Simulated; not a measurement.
# A breaking trace: H, between In atomic chains

Aim: conductance and force as the electrodes are drawn apart.

Calculated with an electronic-structure code; DFT PBE, plane waves, PAW; relaxation of a junction, electrodes held but for their tips, in the first sound run; inputs show where later runs differ.

This is a report of a sequence of runs, with most program output left out.

In doubt: warnings of the run leave room for a lower electronic state (steps 2, 4, 6), so energies may not be the lowest and differences between runs may mislead.

### Step 1. The structure

The cell holds 13 atoms: 12 In and 1 H. Its edges and angles: a = 7.000 Å, b = 7.000 Å, c = 34.810 Å, α = 90.0°, β = 90.0°, γ = 90.0°. Electrodes: In atomic chain; the apex atoms were set 3.460 Å apart. Regions: lower lead, 6 atoms (6 In); bridge, 1 atom (1 H); upper lead, 6 atoms (6 In). Vacuum lies along a and b. The structure is stacked along c, and the current runs across the ab planes.

### Step 2. Relaxing the junction, displacement 0 Å

The bridge and the electrodes' tips relax, while 8 atoms stay at the lead's spacing, so that the ends still repeat as a lead. The cutoff is set under the files' recommended one to save time.

input.yaml reads:

```yaml
crystal:
  lattice:
    - [7.0, 0.0, 0.0]
    - [0.0, 7.0, 0.0]
    - [0.0, 0.0, 34.81]
  atoms:
    - { symbol: In, position: [0.5, 0.5, 0.0] }
    - { symbol: In, position: [0.5, 0.5, 0.081873025] }
    - { symbol: In, position: [0.5, 0.5, 0.16374605] }
    - { symbol: In, position: [0.5, 0.5, 0.245619075] }
    - { symbol: In, position: [0.5, 0.5, 0.3274921] }
    - { symbol: In, position: [0.5, 0.5, 0.409365125] }
    - { symbol: H, position: [0.5, 0.5, 0.459063488], spin: 0.4 }
    - { symbol: In, position: [0.5, 0.5, 0.50876185] }
    - { symbol: In, position: [0.5, 0.5, 0.590634875] }
    - { symbol: In, position: [0.5, 0.5, 0.6725079] }
    - { symbol: In, position: [0.5, 0.5, 0.754380925] }
    - { symbol: In, position: [0.5, 0.5, 0.83625395] }
    - { symbol: In, position: [0.5, 0.5, 0.918126975] }
magnetization:
  spin_polarized: true
kpoints:
  mp_grid: { grid: [1, 1, 1] }
scf:
  occupations: { method: fermi_dirac, width: 0.1 }
hamiltonian:
  xc: pbe
relax:
  constraints: [{ sites: [0, 1, 2, 3, 9, 10, 11, 12] }]
  f_tol: 0.07
  max_steps: 30
basis:
  ecutwfc: "340 eV"
```

Command:

```bash
dft run input.yaml --threads 4 --pin off --max-ram 16384MiB --backend cpu --events-out ev --progress --plain --runs-dir out
```

The job ended after 28 s (4 threads of Arm Neoverse V2, shared host; peak memory 1.3 GiB).

The steps of the relaxation:

```
step  energy less that of the first step (eV)  largest force component (eV/Å)
   1                                   0.0000                          1.5054
   2                                  -0.2237                          0.1552
   3                                  -0.2287                          0.0114
```

Forces are held to the 16 operations that the run works with; a distortion that breaks them can't arise in this run.

The atoms that moved most (Å):

```
atom     dx     dy      dz  length
 In8  0.000  0.000   0.169   0.169
 In6  0.000  0.000  -0.169   0.169
 In9  0.000  0.000   0.101   0.101
 In5  0.000  0.000  -0.101   0.101
```

This step gave:

* energy at zero smearing: -67173.1681 eV
* total moment: -0.04033 μB
* absolute moment: 0.06189 μB

The largest force component on a free atom ends at 0.011 eV/Å, under the limit of 0.07. The apex atoms end 3.80 Å apart, and their nearest bridge atoms lie at 1.90 Å (In–H) and 1.90 Å (In–H).

### Step 3. The open system, displacement 0 Å, spin none

This step: DFT PBE, plane waves, PAW; transmission of a junction between electrodes.

The cell is now read as a scatterer between two semi-infinite leads, named by two sites one period apart. The scattering states in its self-consistent potential are matched to the leads' states at each energy. One point across is taken, as for a wire in vacuum.

input.yaml reads:

```yaml
crystal:
  lattice:
    - [7.0, 0.0, 0.0]
    - [0.0, 7.0, 0.0]
    - [0.0, 0.0, 34.81]
  atoms:
    - { symbol: In, position: [0.5, 0.5, 0.0] }
    - { symbol: In, position: [0.5, 0.5, 0.081873025] }
    - { symbol: In, position: [0.5, 0.5, 0.16374605] }
    - { symbol: In, position: [0.5, 0.5, 0.245619075] }
    - { symbol: In, position: [0.5, 0.5, 0.3246047592] }
    - { symbol: In, position: [0.5, 0.5, 0.4045040546] }
    - { symbol: H, position: [0.5, 0.5, 0.4590634875] }
    - { symbol: In, position: [0.5, 0.5, 0.5136229204] }
    - { symbol: In, position: [0.5, 0.5, 0.5935222159] }
    - { symbol: In, position: [0.5, 0.5, 0.6725079] }
    - { symbol: In, position: [0.5, 0.5, 0.754380925] }
    - { symbol: In, position: [0.5, 0.5, 0.83625395] }
    - { symbol: In, position: [0.5, 0.5, 0.918126975] }
kpoints:
  mp_grid: { grid: [1, 1, 3] }
scf:
  occupations: { method: fermi_dirac, width: 0.05 }
hamiltonian:
  xc: pbe
output:
  transmission:
    leads: [[12, 0]]
    e_range: [-0.5, 0.5]
    de: 0.05
    kmesh: [1, 1]
    reduced_basis: true
  write_potential: true
  write_density: true
  volumetric_format: npy
basis:
  ecutwfc: "340 eV"
```

The job ended after 11 s (4 threads; peak memory 1.6 GiB; 39 s of CPU time).

This step gave:

```yaml
energy_at_zero_smearing: -67173.5729 eV
transmission_at_the_energy_nearest_the_fermi_level_one_spin: 2.491
channels_at_the_energy_nearest_the_fermi_level_one_spin: 3
step_of_the_lead_s_hamiltonian: 24 meV
```

Table of transmission, one spin by energy, zero at the Fermi level:

```
energy (eV)  transmission, one spin
     -0.500                   0.935
     -0.450                   0.941
     -0.400                   0.946
     -0.350                   0.951
     -0.300                   0.955
     -0.250                   0.959
     -0.200                   0.962
     -0.150                    2.44
     -0.100                    2.52
     -0.050                    2.54
      0.000                    2.49
      0.050                    2.40
      0.100                    2.29
      0.150                    2.18
      0.200                    2.09
      0.250                    2.02
      0.300                    1.97
      0.350                    1.95
      0.400                    1.94
      0.450                    1.95
      0.500                    1.97
```

The open channels of the lead, one spin by energy, zero at the Fermi level:

```
energy (eV)  open channels of the lead, one spin
     -0.500                                    1
     -0.450                                    1
     -0.400                                    1
     -0.350                                    1
     -0.300                                    1
     -0.250                                    1
     -0.200                                    1
     -0.150                                    3
     -0.100                                    3
     -0.050                                    3
      0.000                                    3
      0.050                                    3
      0.100                                    3
      0.150                                    3
      0.200                                    3
      0.250                                    3
      0.300                                    3
      0.350                                    3
      0.400                                    3
      0.450                                    3
      0.500                                    3
```

The transmission at the computed energy nearest the Fermi level is 2.49, with 3 channels a spin open in the lead. The lead's Hamiltonian steps by 24.0 meV, which the program lets pass, though it counts in the error estimate.

### Step 4. Relaxation of the scattering region, displacement 0.3 Å

This step: DFT PBE, plane waves, PAW; relaxation of a junction, electrodes held but for their tips.

The electrodes are moved to a displacement of 0.3 Å, starting from the last relaxed geometry, with the added length put in thirds behind each tip atom and into one gap between the tips; the free atoms then relax.

The cell differs from the one that the last finished run ended in (c 34.810 → 35.110 Å).

input.yaml reads:

```yaml
crystal:
  lattice:
    - [7.0, 0.0, 0.0]
    - [0.0, 7.0, 0.0]
    - [0.0, 0.0, 35.11]
  atoms:
    - { symbol: In, position: [0.5, 0.5, 0.0] }
    - { symbol: In, position: [0.5, 0.5, 0.081173455] }
    - { symbol: In, position: [0.5, 0.5, 0.16234691] }
    - { symbol: In, position: [0.5, 0.5, 0.243520365] }
    - { symbol: In, position: [0.5, 0.5, 0.32183115] }
    - { symbol: In, position: [0.5, 0.5, 0.403895931] }
    - { symbol: H, position: [0.5, 0.5, 0.457989177], spin: 0.4 }
    - { symbol: In, position: [0.5, 0.5, 0.514930614] }
    - { symbol: In, position: [0.5, 0.5, 0.596995396] }
    - { symbol: In, position: [0.5, 0.5, 0.675306181] }
    - { symbol: In, position: [0.5, 0.5, 0.756479635] }
    - { symbol: In, position: [0.5, 0.5, 0.83765309] }
    - { symbol: In, position: [0.5, 0.5, 0.918826545] }
magnetization:
  spin_polarized: true
kpoints:
  mp_grid: { grid: [1, 1, 1] }
scf:
  occupations: { method: fermi_dirac, width: 0.1 }
hamiltonian:
  xc: pbe
relax:
  constraints: [{ sites: [0, 1, 2, 3, 9, 10, 11, 12] }]
  f_tol: 0.07
  max_steps: 30
basis:
  ecutwfc: "340 eV"
```

Wall time 16 s (4 threads); peak memory 1.2 GiB; 62 s of CPU time.

Relaxation path:

```
step  energy less that of the first step (eV)  largest force component (eV/Å)
   1                                   0.0000                          0.3525
   2                                  -0.0194                          0.0508
   3                                  -0.0194                          0.0506
```

Forces are held to the 8 operations that the run works with; a distortion that breaks them can't arise in this run.

The atoms that moved most (Å):

```
atom     dx     dy      dz  length
 In5  0.000  0.000   0.055   0.055
 In9  0.000  0.000  -0.050   0.050
 In8  0.000  0.000  -0.039   0.039
  H7  0.000  0.000   0.024   0.024
 In6  0.000  0.000   0.016   0.016
```

By hand: the energy changes by -0.1892 eV over 0.30 Å, a mean force of -0.631 eV/Å × 1.602 = -1.01 nN, on the relaxations' thin mesh.

The largest force component on a free atom ends at 0.051 eV/Å, under the limit of 0.07. The apex atoms end 3.84 Å apart, and their nearest bridge atoms lie at 1.91 Å (In–H) and 1.94 Å (In–H).

### Step 5. The open system, displacement 0.3 Å

This step: DFT PBE, plane waves, PAW; transmission of a junction between electrodes.

The transmission is computed for this geometry in the same way.

input.yaml reads:

```yaml
crystal:
  lattice:
    - [7.0, 0.0, 0.0]
    - [0.0, 7.0, 0.0]
    - [0.0, 0.0, 35.11]
  atoms:
    - { symbol: In, position: [0.5, 0.5, 0.0] }
    - { symbol: In, position: [0.5, 0.5, 0.081173455] }
    - { symbol: In, position: [0.5, 0.5, 0.16234691] }
    - { symbol: In, position: [0.5, 0.5, 0.243520365] }
    - { symbol: In, position: [0.5, 0.5, 0.3234063806] }
    - { symbol: In, position: [0.5, 0.5, 0.4043525543] }
    - { symbol: H, position: [0.5, 0.5, 0.4586769158] }
    - { symbol: In, position: [0.5, 0.5, 0.5138200279] }
    - { symbol: In, position: [0.5, 0.5, 0.5955800806] }
    - { symbol: In, position: [0.5, 0.5, 0.675306181] }
    - { symbol: In, position: [0.5, 0.5, 0.756479635] }
    - { symbol: In, position: [0.5, 0.5, 0.83765309] }
    - { symbol: In, position: [0.5, 0.5, 0.918826545] }
kpoints:
  mp_grid: { grid: [1, 1, 3] }
scf:
  occupations: { method: fermi_dirac, width: 0.05 }
hamiltonian:
  xc: pbe
output:
  transmission:
    leads: [[12, 0]]
    e_range: [-0.5, 0.5]
    de: 0.05
    kmesh: [1, 1]
    reduced_basis: true
  write_potential: true
  write_density: true
  volumetric_format: npy
basis:
  ecutwfc: "340 eV"
```

It took 13 s on 4 threads; peak memory 1.4 GiB.

Numbers from this step:

```yaml
energy_at_zero_smearing: -67173.7173 eV
transmission_at_the_energy_nearest_the_fermi_level_one_spin: 2.424
step_of_the_lead_s_hamiltonian: 16.4 meV
```

Transmission, one spin against energy, zero at the Fermi level:

```
energy (eV)  transmission, one spin
     -0.500                   0.887
     -0.450                   0.893
     -0.400                   0.897
     -0.350                   0.901
     -0.300                   0.904
     -0.250                   0.907
     -0.200                   0.909
     -0.150                    1.96
     -0.100                    2.31
     -0.050                    2.42
      0.000                    2.42
      0.050                    2.37
      0.100                    2.29
      0.150                    2.20
      0.200                    2.13
      0.250                    2.07
      0.300                    2.03
      0.350                    2.00
      0.400                    2.00
      0.450                    2.00
      0.500                    2.01
```

The transmission at the computed energy nearest the Fermi level is 2.42, with 3 channels a spin open in the lead. The lead's Hamiltonian steps by 16.4 meV, which the program lets pass, though it counts in the error estimate.

### Step 6. Relaxation of the scattering region, displacement 0.6 Å

This step: DFT PBE, plane waves, PAW; relaxation of a junction, electrodes held but for their tips.

The electrodes are moved to a displacement of 0.6 Å, starting from the last relaxed geometry, with the added length put in thirds behind each tip atom and into one gap between the tips; the free atoms then relax.

The cell differs from the one that the last finished run ended in (c 35.110 → 35.410 Å).

input.yaml reads:

```yaml
crystal:
  lattice:
    - [7.0, 0.0, 0.0]
    - [0.0, 7.0, 0.0]
    - [0.0, 0.0, 35.41]
  atoms:
    - { symbol: In, position: [0.5, 0.5, 0.0] }
    - { symbol: In, position: [0.5, 0.5, 0.080485739] }
    - { symbol: In, position: [0.5, 0.5, 0.160971477] }
    - { symbol: In, position: [0.5, 0.5, 0.241457216] }
    - { symbol: In, position: [0.5, 0.5, 0.320666423] }
    - { symbol: In, position: [0.5, 0.5, 0.403750867] }
    - { symbol: H, position: [0.5, 0.5, 0.457614982], spin: 0.4 }
    - { symbol: In, position: [0.5, 0.5, 0.515114973] }
    - { symbol: In, position: [0.5, 0.5, 0.5990064] }
    - { symbol: In, position: [0.5, 0.5, 0.678057046] }
    - { symbol: In, position: [0.5, 0.5, 0.758542784] }
    - { symbol: In, position: [0.5, 0.5, 0.839028523] }
    - { symbol: In, position: [0.5, 0.5, 0.919514261] }
magnetization:
  spin_polarized: true
kpoints:
  mp_grid: { grid: [1, 1, 1] }
scf:
  occupations: { method: fermi_dirac, width: 0.1 }
hamiltonian:
  xc: pbe
relax:
  constraints: [{ sites: [0, 1, 2, 3, 9, 10, 11, 12] }]
  f_tol: 0.07
  max_steps: 30
basis:
  ecutwfc: "340 eV"
```

It took 63 s on 4 threads; peak memory 1.3 GiB; 4.1 min of CPU time.

The steps of the relaxation:

```
step  energy less that of the first step (eV)  largest force component (eV/Å)
   1                                   0.0000                          0.2878
   2                                  -0.0195                          0.0915
   3                                  -0.0213                          0.0276
```

Forces are held to the 8 operations that the run works with; a distortion that breaks them can't arise in this run.

The atoms that moved most (Å):

```
atom     dx     dy      dz  length
  H7  0.000  0.000   0.070   0.070
 In9  0.000  0.000  -0.060   0.060
 In5  0.000  0.000   0.056   0.056
 In6  0.000  0.000   0.025   0.025
 In8  0.000  0.000  -0.010   0.010
```

Final coordinates:

```cif
data_structure
_symmetry_space_group_name_H-M 'P 1'
_symmetry_Int_Tables_number 1
_cell_length_a 7.0000
_cell_length_b 7.0000
_cell_length_c 35.4100
_cell_angle_alpha 90.000
_cell_angle_beta 90.000
_cell_angle_gamma 90.000
_cell_volume 1735.09
loop_
_atom_site_label
_atom_site_type_symbol
_atom_site_fract_x
_atom_site_fract_y
_atom_site_fract_z
_atom_site_occupancy
In1 In 0.50000 0.50000 0.00000 1
In2 In 0.50000 0.50000 0.08049 1
In3 In 0.50000 0.50000 0.16097 1
In4 In 0.50000 0.50000 0.24146 1
In5 In 0.50000 0.50000 0.32225 1
In6 In 0.50000 0.50000 0.40446 1
H7 H 0.50000 0.50000 0.45958 1
In8 In 0.50000 0.50000 0.51483 1
In9 In 0.50000 0.50000 0.59732 1
In10 In 0.50000 0.50000 0.67806 1
In11 In 0.50000 0.50000 0.75854 1
In12 In 0.50000 0.50000 0.83903 1
In13 In 0.50000 0.50000 0.91951 1
```

The largest force component on a free atom ends at 0.028 eV/Å, under the limit of 0.07. The apex atoms end 3.91 Å apart, and their nearest bridge atoms lie at 1.95 Å (In–H) and 1.96 Å (In–H).

### Step 7. The open system, displacement 0.6 Å

This step: DFT PBE, plane waves, PAW; transmission of a junction between electrodes.

The transmission is computed for this geometry, now with spin, unlike the transmission run before, since moments are present or seeded here.

input.yaml reads:

```yaml
crystal:
  lattice:
    - [7.0, 0.0, 0.0]
    - [0.0, 7.0, 0.0]
    - [0.0, 0.0, 35.41]
  atoms:
    - { symbol: In, position: [0.5, 0.5, 0.0] }
    - { symbol: In, position: [0.5, 0.5, 0.080485739] }
    - { symbol: In, position: [0.5, 0.5, 0.160971477] }
    - { symbol: In, position: [0.5, 0.5, 0.241457216] }
    - { symbol: In, position: [0.5, 0.5, 0.3222478159], spin: 0.42 }
    - { symbol: In, position: [0.5, 0.5, 0.404456606] }
    - { symbol: H, position: [0.5, 0.5, 0.4595830485] }
    - { symbol: In, position: [0.5, 0.5, 0.5148255442] }
    - { symbol: In, position: [0.5, 0.5, 0.5973162613], spin: 0.41 }
    - { symbol: In, position: [0.5, 0.5, 0.678057046] }
    - { symbol: In, position: [0.5, 0.5, 0.758542784] }
    - { symbol: In, position: [0.5, 0.5, 0.839028523] }
    - { symbol: In, position: [0.5, 0.5, 0.919514261] }
magnetization:
  spin_polarized: true
kpoints:
  mp_grid: { grid: [1, 1, 3] }
scf:
  occupations: { method: fermi_dirac, width: 0.05 }
hamiltonian:
  xc: pbe
output:
  transmission:
    leads: [[12, 0]]
    e_range: [-0.5, 0.5]
    de: 0.05
    kmesh: [1, 1]
    reduced_basis: true
  write_potential: true
  write_density: true
  volumetric_format: npy
basis:
  ecutwfc: "340 eV"
```

Run time: 56 s. Hardware: 4 threads; peak memory 2.2 GiB.

The transmission by energy, zero at the Fermi level:

```
energy (eV)  spin up  spin down
     -0.500    0.859      0.785
     -0.450    0.861      0.788
     -0.400    0.863      0.791
     -0.350    0.864      0.793
     -0.300    0.864      0.796
     -0.250    0.865      0.799
     -0.200    0.865      0.801
     -0.150    0.864      0.804
     -0.100    0.864      0.808
     -0.050    0.880      0.813
      0.000    0.963      0.824
      0.050     1.12      0.845
      0.100     1.45      0.893
      0.150     2.00       1.00
      0.200     2.51       1.26
      0.250     2.71       1.74
      0.300     2.73       2.33
      0.350     2.63       2.68
      0.400     2.43       2.79
      0.450     2.19       2.81
      0.500     1.97       2.80
```

The transmission at the computed energy nearest the Fermi level is 0.963 and 0.824 for spin up and down, with 3 spin-up and 3 spin-down channels open in the lead. The lead's Hamiltonian steps by 130.2 meV, which the program calls too much for a lead.

(Continued in part 2 of 2.)

[Logs are printed without paths, hosts, clocks, repeated set-up lines and the standing remarks that a program may print on its own settings, such as how far it seeks lower states.]

[Hosts, paths, dates, database ids (printed as entryN), source tags and the programs' standing remarks are cut or masked in the printed files.]
